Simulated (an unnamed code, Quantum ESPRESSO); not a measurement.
# Complex bands of SrZrO3, cubic perovskite type, lattice constant set to 4.096 Å, part 3 of 4

Wanted: the complex band structure of SrZrO3, cubic perovskite type, lattice constant set to 4.096 Å, as for a tunnel barrier.

Quantum ESPRESSO 7.5; plane-wave DFT, LDA, GBRV ultrasoft pseudopotentials; cross-check by the unnamed code with PAW datasets.

So far. Step 2 (Ground state): The run needed 10 iterations to bring the estimated error under 1e-09 Ry.

The structure was built from a prototype and need not be the compound's stable phase.

## (4) Complex band structure, with ewind = 6.0 and epsproj = 1e-07

Level of this step: complex band structure by pwcond; plane-wave DFT, LDA, GBRV ultrasoft pseudopotentials (Quantum ESPRESSO).

How much does a setting matter? One run is repeated with a change.

cbs.w.in

```
&inputcond
  outdir = './out'
  prefixl = 'scf'
  band_file = 'cbs.w'
  ikind = 0
  ewind = 6.0
  epsproj = 1e-07
  nz1 = 7
  energy0 = 4.48
  denergy = -0.16
/
4
  0.00000000 0.00000000 1.00000000
  0.50000000 0.00000000 1.00000000
  0.50000000 0.50000000 1.00000000
  0.25000000 0.00000000 1.00000000
41
```

Run with:

```console
OMP_NUM_THREADS=1 mpirun -n 2 pwcond.x -in cbs.w.in > cbs.w.out
```

Numbers of over 12 decimals in the logs are rounded to 6 here.

What it wrote:

```text
[banner, memory and clock lines left out]
Program PWCOND v.7.5 starts
[citation notice left out]

[...]
./out/scf.save/

[...]
negative rho (up, down):  1.318E-01 0.000E+00
     Reading collected, re-writing distributed wavefunctions

===== INPUT FILE containing the left lead =====

     GEOMETRY:

     lattice parameter (alat)  =       7.7403  a.u.
     the volume                =     463.7420 (a.u.)^3
     the cross section         =      59.9125 (a.u.)^2
     l of the unit cell        =       1.0000 (alat)
     number of atoms/cell      =            5
     number of atomic types    =            3

     crystal axes: (cart. coord. in units of alat)
               a(1) = (  1.0000  0.0000  0.0000 )
               a(2) = (  0.0000  1.0000  0.0000 )
               a(3) = (  0.0000  0.0000  1.0000 )

   Cartesian axes

     site n.     atom                  positions (alat units)
          1        Sr     tau(  1)=(  0.0000  0.0000  1.0000  )
          2        O      tau(  2)=(  0.5000  0.5000  1.0000  )
          3        Zr     tau(  3)=(  0.5000  0.5000  0.5000  )
          4        O      tau(  4)=(  0.5000  0.0000  0.5000  )
          5        O      tau(  5)=(  0.0000  0.5000  0.5000  )

     nr1s                      =           32
     nr2s                      =           32
     nr3s                      =           32
     nr1sx                     =           32
     nr2sx                     =           32
     nr3sx                     =           32
     nr1                       =           36
     nr2                       =           36
     nr3                       =           36
     nr1x                      =           36
     nr2x                      =           36
     nr3x                      =           36

 _______________________________
  Radii of nonlocal spheres:

     type       ibeta     ang. mom.          radius (alat units)
       Sr         1         0                    0.2199
       Sr         2         0                    0.2199
       Sr         3         1                    0.2199
       Sr         4         1                    0.2199
       Sr         5         2                    0.2199
       Sr         6         2                    0.2199
       O          1         0                    0.1619
       O          2         0                    0.1619
       O          3         1                    0.1619
       O          4         1                    0.1619
       O          5         2                    0.1619
       Zr         1         0                    0.2883
       Zr         2         0                    0.2883
       Zr         3         1                    0.2883
       Zr         4         1                    0.2883
       Zr         5         2                    0.2883
       Zr         6         2                    0.2883
----- General information -----

----- Complex band structure calculation -----

     nrx                       =           32
     nry                       =           32
     nz1                       =            7

     energy0               =         4.5E+00
     denergy               =        -1.6E-01
     nenergy               =         41
     ecut2d                =         4.0E+01
     ewind                 =         6.0E+00
     epsproj               =         1.0E-07

     number of k_|| points=    4
                       cryst. coord.
        k(    1) = (   0.0000000   0.0000000), wk =   0.2500000
        k(    2) = (   0.5000000   0.0000000), wk =   0.2500000
        k(    3) = (   0.5000000   0.5000000), wk =   0.2500000
        k(    4) = (   0.2500000   0.0000000), wk =   0.2500000
----- Information about left lead -----

     nocros                   =           31
     noins                    =           44
     norb                     =          106
     norbf                    =          106
     nrz                      =           32

      iorb      type   ibeta   ang. mom.   m       position (alat)
        1        1       1        0        1   taunew(   1)=(  0.0000  0.0000  0.0000)
        2        1       2        0        1   taunew(   2)=(  0.0000  0.0000  0.0000)
[...]
106        2       5        2        5   taunew( 106)=(  0.5000  0.5000  1.0000)
 ngper, shell number =          185          28
 ngper, n2d =          185         185
---  E-Ef =    4.4800000  k =    0.0000000   0.0000000
---  ie =          1  ik =          1
 Nchannels of the left tip =            2
 Right moving states:
   k1(2pi/a)   k2(2pi/a)   E-Ef (eV)
   0.2330245  -0.0000000   4.4800000
   0.2330245  -0.0000000   4.4800000
 Left moving states:
   k1(2pi/a)   k2(2pi/a)   E-Ef (eV)
  -0.2330244  -0.0000000   4.4800000
  -0.2330244  -0.0000000   4.4800000

---  E-Ef =    4.3200000  k =    0.0000000   0.0000000
---  ie =          2  ik =          1
 Nchannels of the left tip =            2
 Right moving states:
   k1(2pi/a)   k2(2pi/a)   E-Ef (eV)
   0.2129541  -0.0000000   4.3200000
   0.2129541  -0.0000000   4.3200000
 Left moving states:
   k1(2pi/a)   k2(2pi/a)   E-Ef (eV)
  -0.2129541  -0.0000000   4.3200000
  -0.2129541  -0.0000000   4.3200000
[... further energies and points left out ...]
---  E-Ef =   -1.7600000  k =    0.2500000   0.0000000
---  ie =         40  ik =          4
 Nchannels of the left tip =            2
 Right moving states:
   k1(2pi/a)   k2(2pi/a)   E-Ef (eV)
  -0.0846387   0.0000000  -1.7600000
  -0.1620280   0.0000000  -1.7600000
 Left moving states:
   k1(2pi/a)   k2(2pi/a)   E-Ef (eV)
   0.0846393   0.0000000  -1.7600000
   0.1620280   0.0000000  -1.7600000

---  E-Ef =   -1.9200000  k =    0.2500000   0.0000000
---  ie =         41  ik =          4
 Nchannels of the left tip =            2
 Right moving states:
   k1(2pi/a)   k2(2pi/a)   E-Ef (eV)
  -0.1467994   0.0000000  -1.9200000
  -0.2342947   0.0000000  -1.9200000
 Left moving states:
   k1(2pi/a)   k2(2pi/a)   E-Ef (eV)
   0.1467999   0.0000000  -1.9200000
   0.2342947   0.0000000  -1.9200000

[...]
```

Beside the run it was changed from:

```csv
quantity,this run,unchanged run,difference
peak of the smallest κ at the zone centre (Å⁻¹),0.288,0.288,0
"peak of the smallest κ at (1/2, 0) (Å⁻¹)",0.322,0.322,0
```

The physical values in this table stay within 0.05 %.

## (5) The same in the unnamed code

A second code with its own PAW datasets, on the same atoms.

Level of this step: plane-wave DFT, LDA, unnamed-code PAW (unnamed code).

input.yaml

```yaml
crystal:
  lattice:
    - [4.096, 0.0, 0.0]
    - [0.0, 4.096, 0.0]
    - [0.0, 0.0, 4.096]
  atoms:
    - { symbol: Sr, position: [0.0, 0.0, 0.0] }
    - { symbol: O, position: [0.5, 0.5, 0.0] }
    - { symbol: Zr, position: [0.5, 0.5, 0.5] }
    - { symbol: O, position: [0.5, 0.0, 0.5] }
    - { symbol: O, position: [0.0, 0.5, 0.5] }
kpoints:
  mp_grid: { grid: [6, 6, 6] }
hamiltonian:
  xc: lda
scf:
  occupations: { method: fixed }
  convergence: { dr2_threshold: 1.0e-09 }
output:
  transmission:
    leads: [[0, 0]]
    kpoints: [[0, 0], [0.5, 0], [0.5, 0.5], [0.25, 0]]
    e_range: [-1.92, 4.48]
    de: 0.16
```

Run with:

```console
dft run input.yaml --threads 2 --pin off --max-ram 4096MiB --backend cpu --events-out ev --progress --plain --runs-dir out
```

What it wrote:

```text
Engine: dft, aarch64-unknown-linux-gnu
Pseudopotentials: kind: paw
Pseudopotential: Sr, paw, valence charge 10, recommended cutoff 420 eV (normal), Sr.paw
Pseudopotential: O, paw, valence charge 6, recommended cutoff 420 eV (normal), O.paw
Pseudopotential: Zr, paw, valence charge 12, recommended cutoff 420 eV (normal), Zr.paw
Functional definition: SPW92
  exchange = slater_x
  correlation = pw_c
Crystal: 5 atoms, lattice volume = 68.719 Å³
Basis set: ecut = 420 eV, 1357 PW (Γ)
Bands: 25, of which v1, the nominal top of the filled ones, is band 20 counted from 1 (19 counted from 0)
Symmetry: 48 space group operations
Space group: Pm-3m (ITA 221), of the structure as read, at distance tolerance 4.1e-5 Å
k-points: 20 of 216
Non-local potential: Sr, projectors of the file, l = 0: 3, l = 1: 2, l = 2: 2
Non-local potential: O, projectors of the file, l = 0: 2, l = 1: 2, l = 2: 1
Non-local potential: Zr, projectors of the file, l = 0: 3, l = 1: 2, l = 2: 2, l = 3: 2
PAW form: soft (Blöchl's): semilocal exchange-correlation on the pseudo side does not see the compensation charge
PAW frozen core: Sr, regenerated for the run's functional, and the local potential with it (the file was generated under x = pbe(κ = 0.804, μ = 0.219515), c = pbe(β = 0.066725))
PAW frozen core: O, regenerated for the run's functional, and the local potential with it (the file was generated under x = pbe(κ = 0.804, μ = 0.219515), c = pbe(β = 0.066725))
PAW frozen core: Zr, regenerated for the run's functional, and the local potential with it (the file was generated under x = pbe(κ = 0.804, μ = 0.219515), c = pbe(β = 0.066725))
PAW one-centre angular grid: Sr, 110 points (default); XC on 64 Gauss nodes
PAW one-centre angular grid: O, 110 points (default); XC on 64 Gauss nodes
PAW one-centre angular grid: Zr, 590 points (default); XC on 64 Gauss nodes
Initial density: superposition of atomic densities (neutral atoms: chi_scale 0, normalization atom), corrected by the library's trained network
Initial wavefunctions: pseudopotential atomic-orbital guess
Functional: x = slater, c = lda
SCF iter   1: F=—  HF=-9196.852742 eV  |F-HF|=—  |Δ(HF+E_count)|=         —  Δρ=1.69e-2  dr2=1.82e-1  ethr=1.77e-3  ⟨swp⟩=5.1  Hψ=2261  notcnv=0  defer=34
preconditioner: auto → Resta (q_TF=auto, 2.493 Å⁻¹)  ε∞=3.8  [insulator: Δε(μ)=3.046 eV  Ē_g=16.199 eV  n_scr=18 (ndim 8)  ℏωp=26.9 eV  f_vac=0.001  ε∞_Penn≈3.8]
SCF iter   2: F=—  HF=-9196.811872 eV  |F-HF|=—  |Δ(HF+E_count)|=   4.09e-2  Δρ=5.88e-3  dr2=1.03e-2  ethr=4.54e-4  ⟨swp⟩=2.2  Hψ=896  notcnv=0  defer=51
SCF iter   3: F=—  HF=-9196.809176 eV  |F-HF|=—  |Δ(HF+E_count)|=   2.70e-3  Δρ=2.19e-3  dr2=1.85e-3  ethr=2.57e-5  ⟨swp⟩=2.1  Hψ=811  notcnv=0  defer=54
SCF iter   4: F=—  HF=-9196.808636 eV  |F-HF|=—  |Δ(HF+E_count)|=   5.39e-4  Δρ=3.37e-4  dr2=3.18e-5  ethr=4.62e-6  ⟨swp⟩=2.6  Hψ=714  notcnv=0  defer=54
SCF iter   5: F=—  HF=-9196.808643 eV  |F-HF|=—  |Δ(HF+E_count)|=   6.48e-6  Δρ=4.57e-5  dr2=9.55e-7  ethr=7.95e-8  ⟨swp⟩=2.3  Hψ=874  notcnv=0  defer=43
SCF iter   6: F=—  HF=-9196.808641 eV  |F-HF|=—  |Δ(HF+E_count)|=   2.02e-6  Δρ=6.66e-6  dr2=2.92e-8  ethr=2.39e-9  ⟨swp⟩=2.4  Hψ=711  notcnv=0  defer=28
SCF iter   7: F=—  HF=-9196.808641 eV  |F-HF|=—  |Δ(HF+E_count)|=   8.59e-9  Δρ=1.46e-6  dr2=1.31e-9  ethr=7.31e-11  ⟨swp⟩=2.1  Hψ=808  notcnv=0  defer=28
SCF iter   8: F=-9196.808641 eV  HF=-9196.808641 eV  |F-HF|=4.73e-11  |Δ(HF+E_count)|=  3.82e-10  Δρ=5.24e-7  dr2=1.52e-10  ethr=2.50e-12  ⟨swp⟩=9.8  Hψ=1961  notcnv=0
SCF 1 converged in 8 iterations: F = -9196.808641 eV  dr2 = 1.52e-10
  greatest PAW one-centre occupation: 0.997 electrons in one spin orbital (limit 2), on the Zr atom at site 2 (counted from 0), in its partial waves of l = 0
transmission: 8 of 32 steps passed
transmission: 16 of 32 steps passed
transmission: 24 of 32 steps passed
transmission: 32 of 32 steps passed
SCF converged after 8 iterations
Free energy (F): -9196.808641 eV
Harris-Foulkes:  -9196.808641 eV  (|F-HF|=4.73e-11)
Internal energy: -9196.808641 eV  (E = F + TS)
E sigma→0 (E₀):  -9196.808641 eV
Fermi energy:    9.127379 eV
--- Per-component energies (eV) ---
  E_band       = -163.132020
  E_kinetic    = 1109.219129
  E_local      = -2256.188551  (includes V_loc(G=0)·N_el)
  E_nonlocal   = 434.769967
  E_hartree    = 711.134990
  E_xc         = -553.759829
  E_vxc        = -637.572873  (∫ρ·V_xc dr)
  E_paw        = -5886.468867  (= ΣΔE_a)
  E_vpaw       = -235.637637  (= ΣTr[D̂ρ^β])
  E_aug_tail   = 0.007552  (compensation charges beyond the density's cutoff)
  E_ewald      = -2756.478333
  E_core_change = 0.955301  (= ΣΔE_core)
  E_smearing   = -0.000000  (= −TS)
  E_closure    = -0.000000  (closes the sum)
  Σ components = -9196.808641   (vs F -9196.808641, Δ=0.00e0)
--- Band table (eV; the first three rows and the last of 20) ---
  k-point 0: bands = [... 16 lower, 8.0564, 8.8986, 8.8986, 8.8986, 12.4480, 12.4480, 12.4480, 13.7565, ... 1 higher]
  k-point 1: bands = [... 16 lower, 7.8601, 8.0493, 8.8402, 8.8402, 12.5505, 13.1008, 13.1008, 14.2943, ... 1 higher]
  k-point 2: bands = [... 16 lower, 7.3679, 7.5141, 8.7828, 8.7828, 12.7865, 14.4199, 14.4199, 15.1104, ... 1 higher]
  k-point 19: bands = [... 16 lower, 5.5786, 9.1274, 9.1274, 9.1274, 15.3052, 15.3052, 15.3052, 16.6918, ... 1 higher]
--- Transmission ---
  basis      : 145 plane waves across, 8 finite elements along
  points     : 4, as listed
  energies   : 41 from -1.920000 to 4.480000 eV about the Fermi level, 0.160000 eV apart; the leads are filled to 1.660289 eV, and channels, transmission and decay are at 1.600000 eV
  crystal 0  : Sr1O3Zr1, at the sites [0, 0], period 4.0960 Å: whole cells are its period
    offset         : up to 0.0000 Å between an atom of the period and one for which it stands
    channels       : 0.000000e0 a spin
    conductance    : none, the energies end too early or step too widely for 300 K: set another output.transmission.e_range or a lower de, or, where they end at an eighth of basis.ecutwfc, a higher one
    slowest decay  : 0.2714 /Å at (0.0000, 0.0000)
```

Run time: 36 s. Hardware: 2 threads; peak memory 0.45 GiB; 48 s of CPU time.

Numbers from this step:

```
free energy                                      : -9196.8086 eV
gap by band count                                : 3.321 eV
symmetry operations                              : 48
slowest decay at the grid energy nearest mid-gap : 0.2714 Å⁻¹
peak of the smallest κ at the zone centre        : 0.2879 Å⁻¹
peak of the smallest κ at (1/2, 0)               : 0.3217 Å⁻¹
peak of the smallest κ at (1/4, 0)               : 0.3074 Å⁻¹
valence top, on the run's zero                   : 9.127 eV
```

K across = (0, 0) in the cell's reciprocal vectors; values within 0.0025 1/Å of each other count once, columns are sorted by size at each energy, a dash where no further value was kept. The Im kz of the slowest decaying states by energy, zero at the highest filled level of the SCF mesh:

```csv
energy (eV),decay 1 (Å⁻¹),decay 2 (Å⁻¹),decay 3 (Å⁻¹)
-1.92,0.0345,0.240,0.927
-1.76,0.0847,0.165,0.918
-1.44,0.254,0.463,0.899
-1.28,0.299,0.541,0.889
-0.96,0.149,0.174,0.363
-0.80,0.226,0.258,0.387
-0.64,0.282,0.311,0.406
-0.32,0.380,0.436,0.441
-0.16,0.0646,0.189,0.404
0.00,0.115,0.267,0.423
0.32,0.171,0.314,0.450
0.48,0.191,0.324,0.460
0.80,0.222,0.334,0.475
0.96,0.235,0.335,0.479
1.12,0.246,0.334,0.482
1.44,0.264,0.326,0.479
1.60,0.271,0.320,0.476
1.76,0.278,0.312,0.473
2.08,0.288,0.463,0.475
2.24,0.276,0.292,0.457
2.56,0.240,0.296,0.442
2.72,0.217,0.297,0.434
2.88,0.189,0.297,0.425
3.20,0.102,0.264,0.291
3.36,0.285,0.396,0.401
3.52,0.277,0.385,0.468
3.84,0.125,0.249,0.348
4.00,0.229,0.257,0.326
4.32,0.168,0.270,0.298
4.48,0.119,0.233,0.257
```

K across = (0, 0) in the cell's reciprocal vectors. The Re kz of states that move upwards by energy, zero at the highest filled level of the SCF mesh:

```
energy (eV)  channel 1 (Å⁻¹)  channel 2 (Å⁻¹)  channel 3 (Å⁻¹)  channel 4 (Å⁻¹)
      -1.92           -0.466           -0.323           -0.323           -0.153
      -1.44           -0.377           -0.329           -0.312           -0.312
      -0.96           -0.232                -                -                -
      -0.48           -0.127                -                -                -
      -0.16                -                -                -                -
       0.00                -                -                -                -
       0.32                -                -                -                -
       0.80                -                -                -                -
       1.28                -                -                -                -
       1.76                -                -                -                -
       2.24                -                -                -                -
       2.72                -                -                -                -
       3.04                -                -                -                -
       3.52            0.135            0.135            0.368                -
       4.00            0.262            0.262                -                -
       4.48            0.358            0.358                -                -
```

(Continued in part 4 of 4.)

[Logs are printed without paths, hosts, clocks, repeated set-up lines and the standing remarks that a program may print on its own settings, such as how far it seeks lower states.]

[Hosts, paths, dates, database ids (printed as entryN), source tags and the programs' standing remarks are cut or masked in the printed files.]

[Maps of the electrostatic potential energy from the unnamed code leave out the sawtooth potential of an applied field or a dipole correction, so their vacuum need not be flat; planar profiles and work functions include it.]
